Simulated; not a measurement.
# BaCS3 (built on the sites of a database entry of BaCO3): from the cell to its phonons, part 2 of 2

Task: relax BaCS3 (built on the sites of a database entry of BaCO3), then find its harmonic phonons.

DFT PBEsol, scalar-relativistic, plane waves, PAW.

So far. Step 4 (Tight relaxation): The largest force component left is 0.69 meV/Å and the pressure is -0.001 GPa, within the tolerances set. The cell now holds 22.15 Å³/atom. Step 5 (Linear response at the zone centre): Before it was imposed, the acoustic sum rule was missed by 5.3e-5 eV/Å² and the charge sum rule by 0.0019 e. Small misses are needed for a sound result but don't prove that mesh and cutoff are converged. The relaxed cell has a = 6.478, c = 9.141 Å (conventional setting).

The structure was built from a prototype and need not be the compound's stable phase.

### 6. Phonons on a q mesh

Stability and thermal properties need the whole zone. Linear response on a 2×2×2 q mesh gives force constants as far as a supercell of that size would, and the tensors from the zone-centre run are typed in so that the long-range dipole term is interpolated apart.

Contents of input.yaml:

```yaml
crystal:
  lattice:
    - [3.2391003176, 1.8700954403, 3.0470884048]
    - [-3.2391003176, 1.8700954403, 3.0470884048]
    - [0.0, -3.7401908806, 3.0470884048]
  atoms:
    - { symbol: Ba, position: [0.1057154144, 0.1057154144, 0.1057154144] }
    - { symbol: C, position: [0.4513926755, 0.4513926755, 0.4513926755] }
    - { symbol: S, position: [0.1386536028, 0.5961196436, 0.5961196436] }
    - { symbol: S, position: [0.5961196436, 0.1386536028, 0.5961196436] }
    - { symbol: S, position: [0.5961196436, 0.5961196436, 0.1386536028] }
kpoints:
  mp_grid: { grid: [6, 6, 6] }
hamiltonian:
  xc: pbesol
scf:
  occupations: { method: fixed }
output:
  eigenvalues: true
phonons:
  method: dfpt
  qmesh: [2, 2, 2]
  temperatures: { t_max: 1000, t_step: 50 }
  qpath:
    path:
      - [[0.0, 0.0, 0.0], [0.5, 0.5, 0.5], [0.58222208, 0.41777792, 0.5]]
      - [[0.5, -0.41777792, 0.41777792], [0.5, 0.0, 0.0], [0.0, 0.0, 0.0], [0.45888896, -0.45888896, 0.0]]
      - [[0.54111104, 0.0, 0.45888896], [0.5, 0.0, 0.5], [0.0, 0.0, 0.0]]
    npoints: 10
  non_analytic_term:
    high_frequency_dielectric_tensor: [[7.0137, 0.0, 0.0], [0.0, 7.0137, 0.0], [0.0, 0.0, 4.5434]]
    born_effective_charges:
      - { species: Ba, tensor: [[3.0521, 0.0, 0.0], [0.0, 3.0521, 0.0], [0.0, 0.0, 2.6794]] }
      - { species: C, tensor: [[2.8407, 0.0, 0.0], [0.0, 2.8407, 0.0], [0.0, 0.0, -0.963]] }
      - { species: S, tensor: [[-2.3214, -0.6186, 0.1614], [-0.6186, -1.6071, 0.0932], [0.2456, 0.1418, -0.5721]] }
      - { species: S, tensor: [[-2.3214, 0.6186, -0.1614], [0.6186, -1.6071, 0.0932], [-0.2456, 0.1418, -0.5721]] }
      - { species: S, tensor: [[-1.25, 0.0, 0.0], [0.0, -2.6786, -0.1863], [0.0, -0.2836, -0.5721]] }
    source: "zone-centre run at this cell"
```

Launch:

```
> dft run input.yaml --threads 8 --pin off --max-ram 14336MiB --backend cpu --events-out ev --progress --plain --runs-dir out
```

Run time: 2.3 min. Hardware: 8 threads of Arm Neoverse N1, shared host; peak memory 1.1 GiB; 17 min of CPU time.

Numbers from this step:

```yaml
sum_rule_residual_before_enforcement: 1.95e-5 eV/Å²
lowest_frequency_on_the_path: -54.93 cm⁻¹
highest_frequency_on_the_path_or_at_a_solved_wavevector: 942.6 cm⁻¹
lowest_mode_on_the_q_mesh_acoustic_modes_at_gamma_apart: -54.93 cm⁻¹
```

Frequencies (cm⁻¹) solved at each irreducible wavevector; negative means imaginary. Frequencies by wavevector, by row:

| q in reciprocal lattice units | star | mode 1 | mode 2 | mode 3 | mode 4 | mode 13 | mode 14 | mode 15 |
| --- | --- | --- | --- | --- | --- | --- | --- | --- |
| 0 0 0 | 1 | 0 | 0 | 0 | 54.5 | 524.5 | 906.2 | 906.2 |
| 0 0 -0.5 | 3 | 41.1 | 41.4 | 77.3 | 91.6 | 518.5 | 891.9 | 934.2 |
| 0 -0.5 -0.5 | 3 | 35.2 | 47.3 | 67.3 | 83.1 | 517.4 | 921.5 | 923.2 |
| -0.5 -0.5 -0.5 | 1 | -54.9 | -54.9 | 49 | 80 | 522.6 | 942.6 | 942.6 |

Interpolated from a 2×2×2 q mesh, with the LO-TO term (at Γ the limit along the path; where Γ stands inside the path, tables give the limit on arrival). The phonon branches at the labelled points (cm⁻¹):

| point | branch 1 | branch 2 | branch 3 | branch 4 | branch 12 | branch 13 | branch 14 | branch 15 |
| --- | --- | --- | --- | --- | --- | --- | --- | --- |
| Γ | 0 | 0 | 0 | 108 | 492 | 528 | 906 | 906 |
| halfway | 29 | 29 | 58 | 94 | 494 | 526 | 923 | 923 |
| T | -55 | -55 | 49 | 80 | 498 | 523 | 943 | 943 |
| halfway | -54 | -51 | 49 | 80 | 498 | 522 | 942 | 942 |
| H2 | -51 | -40 | 49 | 80 | 497 | 522 | 939 | 940 |
| jump to H0 | -51 | -40 | 49 | 80 | 497 | 522 | 939 | 940 |
| halfway | 42 | 53 | 71 | 84 | 488 | 517 | 915 | 925 |
| L | 41 | 41 | 77 | 92 | 486 | 518 | 892 | 934 |
| halfway | 27 | 32 | 66 | 72 | 488 | 522 | 899 | 934 |
| Γ | 0 | 0 | 0 | 64 | 490 | 525 | 906 | 934 |
| halfway | 21 | 54 | 68 | 77 | 486 | 519 | 901 | 930 |
| S0 | 36 | 48 | 69 | 83 | 489 | 517 | 920 | 924 |
| jump to S2 | 36 | 48 | 69 | 83 | 489 | 517 | 920 | 924 |
| halfway | 36 | 48 | 68 | 83 | 489 | 517 | 921 | 923 |
| F | 35 | 47 | 67 | 83 | 489 | 517 | 922 | 923 |
| halfway | 43 | 43 | 67 | 89 | 490 | 522 | 914 | 921 |
| Γ | 0 | 0 | 0 | 77 | 490 | 526 | 906 | 924 |

The phonon density of states has structure finer than the step of the table below, so its rows give means over 50 cm⁻¹, whole bins alone (the curve runs from -55 to 945 cm⁻¹). Peaks (cm⁻¹: height): 45.0: 0.0704, 125.0: 0.0968, 145.0: 0.108, 295.0: 0.0916, 485.0: 0.0654, 515.0: 0.0645, 925.0: 0.0717.

Tetrahedra on a 14×14×14 mesh, mean over bins of 10 cm-1. Interpolated from a 2×2×2 q mesh. The phonon density of states by wavenumber; means over each step:

| wavenumber (cm⁻¹) | phonon density of states (1/cm⁻¹/cell) |
| --- | --- |
| 0 | 0.00643 |
| 50 | 0.0510 |
| 100 | 0.0696 |
| 150 | 0.0509 |
| 200 | 0 |
| 250 | 0 |
| 300 | 0.04 |
| 350 | 0 |
| 400 | 0 |
| 450 | 0 |
| 500 | 0.0365 |
| 550 | 0.00355 |
| 600 | 0 |
| 650 | 0 |
| 700 | 0 |
| 750 | 0 |
| 800 | 0 |
| 850 | 0 |
| 900 | 0.0227 |

The partial phonon density of states has structure finer than the step of the table below, so its rows give means over 50 cm⁻¹, whole bins alone (the curve runs from -63.6 to 980 cm⁻¹). Peaks (cm⁻¹: height): Ba 41.5: 0.0427, 87.4: 0.0304; C 487.9: 0.0366, 927.8: 0.0494; S 120.2: 0.0723, 304.1: 0.0654, 520.7: 0.0415, 927.8: 0.0103.

Phonopy on the run's constants, 13x13x13 mesh, Gaussian sigma 7.5 cm-1. Interpolated from a 2×2×2 q mesh. Partial phonon density of states against wavenumber; means over each step; values in 1/cm⁻¹/cell:

| wavenumber (cm⁻¹) | Ba | C | S |
| --- | --- | --- | --- |
| 0 | 0.00336 | 2.6e-4 | 0.00348 |
| 50 | 0.0306 | 0.00118 | 0.0189 |
| 100 | 0.0210 | 0.00264 | 0.0433 |
| 150 | 0.00422 | 0.00263 | 0.0460 |
| 200 | 7.5e-6 | 4.3e-7 | 8.7e-5 |
| 250 | 3.8e-7 | 7.8e-6 | 1.4e-4 |
| 300 | 1.5e-4 | 0.00182 | 0.0369 |
| 350 | 1.1e-6 | 4.3e-5 | 9.0e-4 |
| 400 | 0 | 0 | 0 |
| 450 | 7.4e-7 | 6.3e-4 | 2.2e-4 |
| 500 | 2.0e-5 | 0.0166 | 0.0172 |
| 550 | 2.3e-7 | 0.00100 | 0.00435 |
| 600 | 0 | 0 | 0 |
| 650 | 0 | 0 | 0 |
| 700 | 0 | 0 | 0 |
| 750 | 0 | 0 | 0 |
| 800 | 0 | 0 | 0 |
| 850 | 0 | 8.2e-6 | 1.3e-6 |
| 900 | 3.1e-6 | 0.0190 | 0.00395 |
| 950 | 6.1e-6 | 0.0141 | 0.00295 |

Symmetry leaves 4 wavevectors to solve. The lowest mode among them, the acoustic zeros apart, lies at q = (-0.5, -0.5, -0.5) and is imaginary, 54.9i cm⁻¹, so the energy falls along it.

### 7. Isotope substitution, element Ba, natural mass 137.327 amu

An isotope changes the mass and not the force constants, so no new electronic calculation is needed; the shifts show which modes move this element.

The same force constants with the mass of Ba changed from 137.327 to 133.905 u (phonopy, no LO-TO term). Both lists are sorted by frequency; levels can cross, so a row need not hold one and the same mode. Modes under 3 cm⁻¹ are left out. Isotope shifts, by row, the first 40 of 57 rows:

| q | rank | natural mass (cm⁻¹) | changed mass (cm⁻¹) |
| --- | --- | --- | --- |
| 0 0 0 | 4 | 54.47 | 54.77 |
| 0 0 0 | 5 | 107.6 | 108.1 |
| 0 0 0 | 6 | 107.6 | 108.1 |
| 0 0 0 | 7 | 123.2 | 123.3 |
| 0 0 0 | 8 | 123.2 | 123.3 |
| 0 0 0 | 9 | 129.5 | 129.5 |
| 0 0 0 | 10 | 300.9 | 300.9 |
| 0 0 0 | 11 | 300.9 | 300.9 |
| 0 0 0 | 12 | 489.3 | 489.3 |
| 0 0 0 | 13 | 524.5 | 524.5 |
| 0 0 0 | 14 | 906.2 | 906.2 |
| 0 0 0 | 15 | 906.2 | 906.2 |
| 0 0 -0.5 | 1 | 41.12 | 41.62 |
| 0 0 -0.5 | 2 | 41.41 | 41.74 |
| 0 0 -0.5 | 3 | 77.31 | 77.39 |
| 0 0 -0.5 | 4 | 91.62 | 91.89 |
| 0 0 -0.5 | 5 | 105.1 | 105.5 |
| 0 0 -0.5 | 6 | 111.8 | 112.8 |
| 0 0 -0.5 | 7 | 128.3 | 128.3 |
| 0 0 -0.5 | 8 | 141.1 | 141.1 |
| 0 0 -0.5 | 9 | 156.6 | 156.7 |
| 0 0 -0.5 | 10 | 295.2 | 295.3 |
| 0 0 -0.5 | 11 | 311.8 | 311.8 |
| 0 0 -0.5 | 12 | 486.1 | 486.1 |
| 0 0 -0.5 | 13 | 518.5 | 518.5 |
| 0 0 -0.5 | 14 | 891.9 | 891.9 |
| 0 0 -0.5 | 15 | 934.2 | 934.2 |
| 0 -0.5 -0.5 | 1 | 35.17 | 35.21 |
| 0 -0.5 -0.5 | 2 | 47.3 | 47.89 |
| 0 -0.5 -0.5 | 3 | 67.27 | 67.83 |
| 0 -0.5 -0.5 | 4 | 83.11 | 83.94 |
| 0 -0.5 -0.5 | 5 | 111.8 | 112.1 |
| 0 -0.5 -0.5 | 6 | 112.8 | 112.9 |
| 0 -0.5 -0.5 | 7 | 117.1 | 117.3 |
| 0 -0.5 -0.5 | 8 | 151.4 | 151.4 |
| 0 -0.5 -0.5 | 9 | 152.5 | 152.7 |
| 0 -0.5 -0.5 | 10 | 291.4 | 291.4 |
| 0 -0.5 -0.5 | 11 | 316.4 | 316.4 |
| 0 -0.5 -0.5 | 12 | 489.4 | 489.4 |
| 0 -0.5 -0.5 | 13 | 517.4 | 517.4 |

A mode of this element alone would shift by +1.27 %. The highest zone-centre frequency without the field goes from 906.2 to 906.2 cm⁻¹ (+0.0 %). The product of the frequency ratios over all optical modes at Γ is 1.017; the product rule, (m/m′)^(3k/2) (M′/M)^(3/2) with k = 1 such atoms and M the mass of the cell, gives 1.017.

### 8. Another isotope, element C, natural mass 12.011 amu

The same for C, from 12.01 to 13.00 u.

The same force constants with the mass of C changed from 12.011 to 13.003 u (phonopy, no LO-TO term). Both lists are sorted by frequency; levels can cross, so a row need not hold one and the same mode. Modes under 3 cm⁻¹ are left out. Isotope shifts, by row, the first 40 of 57 rows:

| q | rank | natural mass (cm⁻¹) | changed mass (cm⁻¹) |
| --- | --- | --- | --- |
| 0 0 0 | 4 | 54.47 | 54.36 |
| 0 0 0 | 5 | 107.6 | 107.3 |
| 0 0 0 | 6 | 107.6 | 107.3 |
| 0 0 0 | 7 | 123.2 | 123.1 |
| 0 0 0 | 8 | 123.2 | 123.1 |
| 0 0 0 | 9 | 129.5 | 129.5 |
| 0 0 0 | 10 | 300.9 | 300.4 |
| 0 0 0 | 11 | 300.9 | 300.4 |
| 0 0 0 | 12 | 489.3 | 474.6 |
| 0 0 0 | 13 | 524.5 | 521.9 |
| 0 0 0 | 14 | 906.2 | 877 |
| 0 0 0 | 15 | 906.2 | 877 |
| 0 0 -0.5 | 1 | 41.12 | 41.11 |
| 0 0 -0.5 | 2 | 41.41 | 41.36 |
| 0 0 -0.5 | 3 | 77.31 | 77.14 |
| 0 0 -0.5 | 4 | 91.62 | 91.47 |
| 0 0 -0.5 | 5 | 105.1 | 104.8 |
| 0 0 -0.5 | 6 | 111.8 | 111.8 |
| 0 0 -0.5 | 7 | 128.3 | 128.2 |
| 0 0 -0.5 | 8 | 141.1 | 140.4 |
| 0 0 -0.5 | 9 | 156.6 | 156.6 |
| 0 0 -0.5 | 10 | 295.2 | 294.6 |
| 0 0 -0.5 | 11 | 311.8 | 311.2 |
| 0 0 -0.5 | 12 | 486.1 | 470.9 |
| 0 0 -0.5 | 13 | 518.5 | 516.4 |
| 0 0 -0.5 | 14 | 891.9 | 863.3 |
| 0 0 -0.5 | 15 | 934.2 | 904.4 |
| 0 -0.5 -0.5 | 1 | 35.17 | 35.13 |
| 0 -0.5 -0.5 | 2 | 47.3 | 47.29 |
| 0 -0.5 -0.5 | 3 | 67.27 | 67.25 |
| 0 -0.5 -0.5 | 4 | 83.11 | 83.09 |
| 0 -0.5 -0.5 | 5 | 111.8 | 111.7 |
| 0 -0.5 -0.5 | 6 | 112.8 | 112.4 |
| 0 -0.5 -0.5 | 7 | 117.1 | 116.7 |
| 0 -0.5 -0.5 | 8 | 151.4 | 150.9 |
| 0 -0.5 -0.5 | 9 | 152.5 | 152.5 |
| 0 -0.5 -0.5 | 10 | 291.4 | 290.8 |
| 0 -0.5 -0.5 | 11 | 316.4 | 315.8 |
| 0 -0.5 -0.5 | 12 | 489.4 | 474 |
| 0 -0.5 -0.5 | 13 | 517.4 | 515.2 |

A mode of this element alone would shift by -3.89 %. The highest zone-centre frequency without the field goes from 906.2 to 877.0 cm⁻¹ (-3.2 %). The product of the frequency ratios over all optical modes at Γ is 0.893; the product rule, (m/m′)^(3k/2) (M′/M)^(3/2) with k = 1 such atoms and M the mass of the cell, gives 0.893.

### 9. Another isotope, element S, natural mass 32.06 amu

The same for S, from 32.06 to 33.97 u.

The same force constants with the mass of S changed from 32.060 to 33.968 u (phonopy, no LO-TO term). Both lists are sorted by frequency; levels can cross, so a row need not hold one and the same mode. Modes under 3 cm⁻¹ are left out. Isotope shifts, by row, the first 40 of 57 rows:

| q | rank | natural mass (cm⁻¹) | changed mass (cm⁻¹) |
| --- | --- | --- | --- |
| 0 0 0 | 4 | 54.47 | 53.67 |
| 0 0 0 | 5 | 107.6 | 105.8 |
| 0 0 0 | 6 | 107.6 | 105.8 |
| 0 0 0 | 7 | 123.2 | 120.1 |
| 0 0 0 | 8 | 123.2 | 120.1 |
| 0 0 0 | 9 | 129.5 | 125.8 |
| 0 0 0 | 10 | 300.9 | 292.8 |
| 0 0 0 | 11 | 300.9 | 292.8 |
| 0 0 0 | 12 | 489.3 | 484.3 |
| 0 0 0 | 13 | 524.5 | 513.4 |
| 0 0 0 | 14 | 906.2 | 901.9 |
| 0 0 0 | 15 | 906.2 | 901.9 |
| 0 0 -0.5 | 1 | 41.12 | 41 |
| 0 0 -0.5 | 2 | 41.41 | 41.09 |
| 0 0 -0.5 | 3 | 77.31 | 75.38 |
| 0 0 -0.5 | 4 | 91.62 | 89.69 |
| 0 0 -0.5 | 5 | 105.1 | 103.1 |
| 0 0 -0.5 | 6 | 111.8 | 110.9 |
| 0 0 -0.5 | 7 | 128.3 | 124.8 |
| 0 0 -0.5 | 8 | 141.1 | 137.6 |
| 0 0 -0.5 | 9 | 156.6 | 152.4 |
| 0 0 -0.5 | 10 | 295.2 | 287.3 |
| 0 0 -0.5 | 11 | 311.8 | 303.3 |
| 0 0 -0.5 | 12 | 486.1 | 481.8 |
| 0 0 -0.5 | 13 | 518.5 | 507 |
| 0 0 -0.5 | 14 | 891.9 | 887.6 |
| 0 0 -0.5 | 15 | 934.2 | 929.6 |
| 0 -0.5 -0.5 | 1 | 35.17 | 34.29 |
| 0 -0.5 -0.5 | 2 | 47.3 | 47.28 |
| 0 -0.5 -0.5 | 3 | 67.27 | 66.6 |
| 0 -0.5 -0.5 | 4 | 83.11 | 82.6 |
| 0 -0.5 -0.5 | 5 | 111.8 | 109.4 |
| 0 -0.5 -0.5 | 6 | 112.8 | 110 |
| 0 -0.5 -0.5 | 7 | 117.1 | 114.5 |
| 0 -0.5 -0.5 | 8 | 151.4 | 147.4 |
| 0 -0.5 -0.5 | 9 | 152.5 | 148.6 |
| 0 -0.5 -0.5 | 10 | 291.4 | 283.5 |
| 0 -0.5 -0.5 | 11 | 316.4 | 307.8 |
| 0 -0.5 -0.5 | 12 | 489.4 | 484.6 |
| 0 -0.5 -0.5 | 13 | 517.4 | 506.4 |

A mode of this element alone would shift by -2.85 %. The highest zone-centre frequency without the field goes from 906.2 to 901.9 cm⁻¹ (-0.5 %). The product of the frequency ratios over all optical modes at Γ is 0.798; the product rule, (m/m′)^(3k/2) (M′/M)^(3/2) with k = 3 such atoms and M the mass of the cell, gives 0.798.

### 10. Summary of results

```json
{"space group after relaxation (within 0.01 Å)": "R3m", "volume per atom": "22.1 Å³", "gap on the k-mesh": "0.691 eV", "highest optical mode at the zone centre (no LO-TO term)": "906 cm⁻¹", "top of the zone-centre spectrum with the field": "941 cm⁻¹", "lowest optical zone-centre mode": "54.5 cm⁻¹", "mean high-frequency dielectric constant": "6.19", "mean static dielectric constant": "16.1", "largest Born charge (third of the trace)": "2.93 e", "lowest mode on the q mesh (acoustic modes at Γ apart)": "-54.9 cm⁻¹", "highest frequency on the path or at a solved wavevector": "943 cm⁻¹", "imaginary modes on the 2×2×2 q mesh": "yes"}
```

Modes are clearly imaginary (beyond 10i cm⁻¹) at 1 of the 4 irreducible wavevectors, most at q = (-0.5, -0.5, -0.5) (54.9i cm⁻¹), so this structure is not a minimum of the energy. Without the field, the optical modes at Γ span 54 to 906 cm⁻¹. The highest mode in this list at Γ, 906.2 cm⁻¹, is mostly motion of C (83 % of the kinetic energy). With the macroscopic field of the longitudinal modes the top of the zone-centre spectrum lies at 941 cm⁻¹, against 906 cm⁻¹ without it. Lattice motion raises the mean dielectric constant from 6.190 to 16.09. The strongest infrared line is at 906 cm⁻¹. Averaged over orientations, the strongest Raman line at 532 nm and 300 K is at 123 cm⁻¹, among the modes without the field; their longitudinal partners can be Raman active too. The tensors are the static, non-resonant ones, while 532 nm light (2.33 eV) lies above the computed gap. With the field response the log warns that the k mesh is coarse for the force constants too, so the frequencies may not be converged. The program warns that the interpolation holds no quadrupole term, so branches close to Γ can be off in this crystal. Spin-orbit coupling is left out, which can matter for the heavy elements here. The starting cell was built on a prototype and not taken from a measurement, so the phase need not exist. These are harmonic frequencies at zero temperature: anharmonic shifts, linewidths and thermal expansion are left out.

[Logs are printed without paths, hosts, clocks, repeated set-up lines and the standing remarks that a program may print on its own settings, such as how far it seeks lower states.]

[Hosts, paths, dates, database ids (printed as entryN), source tags and the programs' standing remarks are cut or masked in the printed files.]
